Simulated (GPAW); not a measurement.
# Calculated records

```xyz
16
Lattice="9.000 0.000 0.000 0.000 9.000 0.000 0.000 0.000 36.030" Properties=species:S:1:pos:R:3 subject="A Mo chain with two Se atoms in line: transmission at several levels" method="GPAW LCAO, PAW setups; Landauer transmission from Green's functions with principal layers (ASE), zero bias (and 1 further level or step)" program="GPAW 26.7.0" settings_of_one_run="DZP basis, PBE, grid spacing 0.2 Å, smearing width 0.1 eV, energies (-2, 2, 0.05) eV, broadening 0.0001 eV, 1×1×2 SCF mesh, 10 k-points along the leads, period 11.25 Å, temperature 300 K, bias (0.1, 0.2, 0.5, 1, 1.5, 2) V" cost="6 runs, 19 min in all on 1 thread of Arm Neoverse V2, shared host (the runs of this entry)" notes="The geometry was built from estimated bond lengths and not relaxed, so the numbers describe this model structure. The run had no spin polarisation, so a magnetic state, which chains and small molecules with open shells often have, wasn’t tested. The currents use the zero-bias T(E) throughout, which holds only while the bias is small against the distance to the nearest feature." conductance="1.92 G₀" transmission_at_the_fermi_level_mean_of_the_spins="1.92" thermopower="about 0 (under 1.5 μV/K)"
Mo    4.500    4.500    1.125
Mo    4.500    4.500    3.375
Mo    4.500    4.500    5.625
Mo    4.500    4.500    7.875
Mo    4.500    4.500   10.125
Mo    4.500    4.500   12.375
Mo    4.500    4.500   14.625
Se    4.500    4.500   16.865
Se    4.500    4.500   19.165
Mo    4.500    4.500   21.405
Mo    4.500    4.500   23.655
Mo    4.500    4.500   25.905
Mo    4.500    4.500   28.155
Mo    4.500    4.500   30.405
Mo    4.500    4.500   32.655
Mo    4.500    4.500   34.905
```

[Logs are printed without paths, hosts, clocks, repeated set-up lines and the standing remarks that a program may print on its own settings, such as how far it seeks lower states.]

[Hosts, paths, dates, database ids (printed as entryN), source tags and the programs' standing remarks are cut or masked in the printed files.]
